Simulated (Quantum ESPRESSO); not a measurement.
# 1T-ZrSSe, 1 layer, stepped through biaxial strain, part 3 of 7

What law, if any, do the results for 1T-ZrSSe, 1 layer follow against biaxial strain?

Quantum ESPRESSO 7.5; plane-wave DFT, PBE, GBRV ultrasoft pseudopotentials.

So far. Step 2 (Variable-cell relaxation of the reference):  The last row is no step: it is a fresh SCF in the final cell with a new plane-wave basis, +0 meV from the row before. Step 3 (Relaxation with pw.x, -4 %): The relaxation lowers the energy by 18 meV an atom.

## 4. SCF with pw.x, -4 %

The self-consistent run of this member.

The input, m0.scf.in:

```
&control
  prefix = 'm0.scf'
  outdir = './out'
  pseudo_dir = './pseudo'
  calculation = 'scf'
  tprnfor = .true.
  tefield = .true.
  dipfield = .true.
/
&system
  ibrav = 0
  nat = 3
  ntyp = 3
  ecutwfc = 40
  ecutrho = 200
  occupations = 'smearing'
  smearing = 'fd'
  degauss = 0.002
  edir = 3
  emaxpos = 0.97
  eopreg = 0.04
  eamp = 0.0
  nbnd = 16
/
&electrons
  conv_thr = 1e-09
  mixing_beta = 0.4
  electron_maxstep = 120
  mixing_mode = 'plain'
/
ATOMIC_SPECIES
  Se  78.9710  se_pbe_v1.uspp.F.UPF
  Zr  91.2240  zr_pbe_v1.uspp.F.UPF
  S   32.0600  s_pbe_v1.4.uspp.F.UPF
CELL_PARAMETERS angstrom
  3.59046325632000 0.00000000000000 0.00000000000000
  -1.79523162816000 3.10943239200000 0.00000000000000
  0.00000000000000 0.00000000000000 18.30225778000000
ATOMIC_POSITIONS crystal
  Se  0.666666666700 0.333333333300 0.413654899600
  Zr  0.000000000000 0.000000000000 0.506625287800
  S   0.333333333300 0.666666666700 0.586470445900
K_POINTS automatic
  12 12 1 0 0 0
```

Launch:

```bash
> OMP_NUM_THREADS=1 mpirun -n 4 pw.x -nk 4 -in m0.scf.in > m0.scf.out
```

The log of the run:

```text
[banner, memory and clock lines left out]
Program PWSCF v.7.5 starts
[citation notice left out]

[...]
bravais-lattice index     =            0
     lattice parameter (alat)  =       6.7850  a.u.
     unit-cell volume          =    1378.9003 (a.u.)^3
     number of atoms/cell      =            3
     number of atomic types    =            3
     number of electrons       =        24.00
     number of Kohn-Sham states=           16
     kinetic-energy cutoff     =      40.0000  Ry
     charge density cutoff     =     200.0000  Ry
     scf convergence threshold =      1.0E-09
     mixing beta               =       0.4000
     number of iterations used =            8  plain     mixing
     Exchange-correlation=  SLA  PW   PBX  PBC
                           (   1   4   3   4   0   0   0)

[...]
PseudoPot. # 1 for Se read from file:
     ./pseudo/se_pbe_v1.uspp.F.UPF
     Pseudo is Ultrasoft + core correction, Zval =  6.0
     Generated by new atomic code, or converted to UPF format
     Using radial grid of  877 points,  6 beta functions with:
                l(1) =   0
                l(2) =   0
                l(3) =   1
                l(4) =   1
                l(5) =   2
                l(6) =   2
     Q(r) pseudized with  8 coefficients,  rinner =    1.300   1.300   1.300
                                                       1.300   1.300

     PseudoPot. # 2 for Zr read from file:
     ./pseudo/zr_pbe_v1.uspp.F.UPF
     Pseudo is Ultrasoft + core correction, Zval = 12.0
     Generated by new atomic code, or converted to UPF format
     Using radial grid of  887 points,  6 beta functions with:
                l(1) =   0
                l(2) =   0
                l(3) =   1
                l(4) =   1
                l(5) =   2
                l(6) =   2
     Q(r) pseudized with  6 coefficients,  rinner =    1.200   1.200   1.200
                                                       1.200   1.200

     PseudoPot. # 3 for S  read from file:
     ./pseudo/s_pbe_v1.4.uspp.F.UPF
     Pseudo is Ultrasoft + core correction, Zval =  6.0
     Generated by new atomic code, or converted to UPF format
     Using radial grid of  907 points,  6 beta functions with:
                l(1) =   0
                l(2) =   0
                l(3) =   1
                l(4) =   1
                l(5) =   2
                l(6) =   2
     Q(r) pseudized with  8 coefficients,  rinner =    1.300   1.300   1.300
                                                       1.300   1.300

     atomic species   valence    mass     pseudopotential
     Se                6.00    78.97100     Se( 1.00)
     Zr               12.00    91.22400     Zr( 1.00)
     S                 6.00    32.06000     S ( 1.00)

     No symmetry found

[...]
number of k points=    74  Fermi-Dirac smearing, width (Ry)=  0.0020
[...]
Dense  grid:    65927 G-vectors     FFT dimensions: (  32,  32, 160)

     Smooth grid:    47305 G-vectors     FFT dimensions: (  27,  27, 144)

     Initial potential from superposition of free atoms

     starting charge      23.9977, renormalised to      24.0000

     negative rho (up, down):  6.081E-02 0.000E+00

     Adding external electric field

     Computed dipole along edir(3) :
        Dipole                0.0001 Ry au,          0.0003 Debye
        Dipole field          0.0000 Ry au,

        Potential amp.       -0.0001 Ry
        Total length         33.2028 bohr

     Starting wfcs are   21 randomized atomic wfcs

     per-process dynamical memory:    72.7 Mb

     Self-consistent Calculation

     iteration #  1     ecut=    40.00 Ry     beta= 0.40
     Davidson diagonalization with overlap
     ethr =  1.00E-02,  avg # of iterations =  2.2

     Threshold (ethr) on eigenvalues was too large:
     Diagonalizing with lowered threshold

     Davidson diagonalization with overlap
     ethr =  5.54E-04,  avg # of iterations =  1.5

     negative rho (up, down):  6.155E-02 0.000E+00

     Adding external electric field

     Computed dipole along edir(3) :
        Dipole               -0.0659 Ry au,         -0.1675 Debye
        Dipole field         -0.0006 Ry au,

        Potential amp.        0.0399 Ry
        Total length         33.2028 bohr

     total energy              =    -167.14784238 Ry
     estimated scf accuracy    <       0.14092897 Ry

     iteration #  2     ecut=    40.00 Ry     beta= 0.40
[...]
negative rho (up, down):  6.217E-02 0.000E+00

[...]
Dipole                0.1251 Ry au,          0.3179 Debye
[...]
total energy              =    -167.15818373 Ry
     estimated scf accuracy    <       0.02981639 Ry

     iteration #  3     ecut=    40.00 Ry     beta= 0.40
[...]
negative rho (up, down):  6.244E-02 0.000E+00

[...]
Dipole               -0.0549 Ry au,         -0.1394 Debye
[...]
total energy              =    -167.15900601 Ry
     estimated scf accuracy    <       0.06007437 Ry

     iteration #  4     ecut=    40.00 Ry     beta= 0.40
[...]
negative rho (up, down):  6.264E-02 0.000E+00

[...]
Dipole               -0.0045 Ry au,         -0.0114 Debye
[...]
total energy              =    -167.16599165 Ry
     estimated scf accuracy    <       0.01404077 Ry

     iteration #  5     ecut=    40.00 Ry     beta= 0.40
[...]
negative rho (up, down):  6.310E-02 0.000E+00

[...]
Dipole               -0.0011 Ry au,         -0.0027 Debye
[...]
total energy              =    -167.16737747 Ry
     estimated scf accuracy    <       0.00093401 Ry

     iteration #  6     ecut=    40.00 Ry     beta= 0.40
[...]
negative rho (up, down):  6.311E-02 0.000E+00

[...]
Dipole               -0.0045 Ry au,         -0.0116 Debye
[...]
total energy              =    -167.16747069 Ry
     estimated scf accuracy    <       0.00027215 Ry

[...]
iteration #  9     ecut=    40.00 Ry     beta= 0.40
[...]
negative rho (up, down):  6.309E-02 0.000E+00

[...]
Dipole               -0.0042 Ry au,         -0.0106 Debye
[...]
total energy              =    -167.16751221 Ry
     estimated scf accuracy    <       0.00000020 Ry

     iteration # 10     ecut=    40.00 Ry     beta= 0.40
[...]
negative rho (up, down):  6.309E-02 0.000E+00

[...]
Dipole               -0.0042 Ry au,         -0.0106 Debye
[...]
total energy              =    -167.16751237 Ry
     estimated scf accuracy    <          9.8E-09 Ry

     iteration # 11     ecut=    40.00 Ry     beta= 0.40
[...]
negative rho (up, down):  6.309E-02 0.000E+00

[...]
Dipole               -0.0042 Ry au,         -0.0106 Debye
[...]
total energy              =    -167.16751238 Ry
     estimated scf accuracy    <          1.8E-09 Ry

     iteration # 12     ecut=    40.00 Ry     beta= 0.40
[...]
negative rho (up, down):  6.309E-02 0.000E+00

[...]
Dipole               -0.0041 Ry au,         -0.0105 Debye
[...]
End of self-consistent calculation

          k = 0.0000 0.0000 0.0000 (  5877 PWs)   bands (ev):

   -50.2163 -28.3027 -28.1356 -28.1356 -14.1436 -13.1610  -5.4624  -3.7385
    -3.7385  -2.5524  -0.8792  -0.8792   0.2738   0.2738   0.6846   3.6376

          k = 0.0000 0.0962 0.0000 (  5861 PWs)   bands (ev):

   -50.2146 -28.2978 -28.1573 -28.1403 -14.0683 -13.1561  -5.3612  -3.9947
    -3.7056  -2.3455  -1.4861  -1.1484   0.3168   0.5767   0.8644   3.2524

[...]
the Fermi energy is    -0.7948 ev

!    total energy              =    -167.16751238 Ry
     estimated scf accuracy    <          1.4E-10 Ry
     smearing contrib. (-TS)   =      -0.00002212 Ry
     internal energy E=F+TS    =    -167.16749027 Ry

     The total energy is F=E-TS. E is the sum of the following terms:
     one-electron contribution =    -632.69863901 Ry
     hartree contribution      =     317.28208057 Ry
     xc contribution           =     -56.00485023 Ry
     ewald contribution        =     204.25391825 Ry
     electric field correction =       0.00000016 Ry

     convergence has been achieved in  12 iterations

     negative rho (up, down):  6.309E-02 0.000E+00

     Forces acting on atoms (cartesian axes, Ry/au):

     atom    1 type  1   force =    -0.00000004    0.00000001   -0.00011148
     atom    2 type  2   force =     0.00000008   -0.00000003    0.00029120
     atom    3 type  3   force =    -0.00000005    0.00000001   -0.00017972

     Total force =     0.000360     Total SCF correction =     0.000048
     SCF correction compared to forces is large: reduce conv_thr to get better values

[...]
```

Run time: 52 s. Hardware: 4 MPI ranks of Arm Neoverse V1, shared host; peak memory 0.58 GiB; 3.4 min of CPU time.

Numbers from this step:

| Quantity | Value |
| --- | --- |
| free energy | -2274.4299 eV |
| energy at zero smearing | -2274.4297 eV |
| Fermi energy | -0.7948 eV |
| dipole along the normal | -0.002186 e·Å |
| valence top, on the run's zero | -0.8792 eV |
| conduction bottom, on the run's zero | -0.6935 eV |
| gap by band count | 0.1857 eV |

## 5. Electrostatic potential, -4 %

plot_num = 11 writes the bare and Hartree potential, from which vacuum levels or, in a crystal, the mean potential are read.

The input, m0.pot.in:

```
&inputpp
  prefix = 'm0.scf'
  outdir = './out'
  filplot = 'm0.pot.dat'
  plot_num = 11
/
```

Launch:

```bash
> OMP_NUM_THREADS=1 mpirun -n 4 pp.x -in m0.pot.in > m0.pot.out
```

The log of the run:

```text
[banner, memory and clock lines left out]
Program POST-PROC v.7.5 starts

          URL

     ./out/m0.scf.save/

     IMPORTANT: XC functional enforced from input :
     Exchange-correlation= PBE
                           (   1   4   3   4   0   0   0)
     Any further DFT definition will be discarded
     Please, verify this is what you really want

     negative rho (up, down):  6.309E-02 0.000E+00

     Adding external electric field

     Computed dipole along edir(3) :
        Dipole               -0.0041 Ry au,         -0.0105 Debye
        Dipole field         -0.0000 Ry au,

        Potential amp.        0.0025 Ry
        Total length         33.2028 bohr

     Calling punch_plot, plot_num =  11

     Adding external electric field

     Computed dipole along edir(3) :
        Dipole               -0.0041 Ry au,         -0.0105 Debye
        Dipole field         -0.0000 Ry au,

        Potential amp.        0.0025 Ry
        Total length         33.2028 bohr

     Writing data to file  m0.pot.dat
     Message from routine chdens:
     namelist plot not found or invalid, exiting
```

Wall time 1.2 s (4 MPI ranks); peak memory 0.09 GiB; 4.3 s of CPU time.

Numbers from this step:

```
slope of the potential above                                          : 8.23e-6 eV/Å
upper vacuum line continued to the top atoms, over the valence top    : 5.501 eV
slope of the potential below                                          : -1.01e-5 eV/Å
lower vacuum line continued to the bottom atoms, over the valence top : 5.466 eV
vacuum level at the upper face over the valence top of the mesh       : 5.501 eV
vacuum level at the lower face over the valence top of the mesh       : 5.466 eV
```

Electrostatic potential energy of an electron, with the sawtooth; zero at the highest filled level of the SCF mesh. Table of potential energy, planar mean by z:

z (Å), potential energy, planar mean (eV) and a bar from the least value:
```
      0.0        5.5 ##############################
      0.5        5.5 ##############################
      1.0        5.5 ##############################
      1.5        5.5 ##############################
      2.0        5.5 ##############################
      2.5        5.5 ##############################
      3.0        5.5 ##############################
      3.5        5.5 ##############################
      4.0        5.5 ##############################
      4.5        5.5 ##############################
      5.0        5.4 ##############################
      5.5        5.4 ##############################
      6.0        5.1 #############################
      6.5        3.7 ############################
      7.0       -2.7 ####################
      7.5      -12.3 ########
      8.0       -8.1 #############
      8.5       -5.3 #################
      9.0      -17.7 ##
      9.5      -18.9 
     10.0       -7.3 ##############
     10.5       -9.5 ############
     11.0       -7.2 ##############
     11.5        1.9 ##########################
     12.0        4.8 #############################
     12.5        5.4 ##############################
     13.0        5.5 ##############################
     13.5        5.5 ##############################
     14.0        5.5 ##############################
     14.5        5.5 ##############################
     15.0        5.5 ##############################
     15.5        5.5 ##############################
     16.0        5.5 ##############################
     16.5        5.5 ##############################
     17.0        5.5 ##############################
     17.5        5.5 ##############################
     18.0        5.5 ##############################
```

[end of part 3 of 7]

[Logs are printed without paths, hosts, clocks, repeated set-up lines and the standing remarks that a program may print on its own settings, such as how far it seeks lower states.]

[Hosts, paths, dates, database ids (printed as entryN), source tags and the programs' standing remarks are cut or masked in the printed files.]

[Maps of the electrostatic potential energy from the unnamed code leave out the sawtooth potential of an applied field or a dipole correction, so their vacuum need not be flat; planar profiles and work functions include it.]
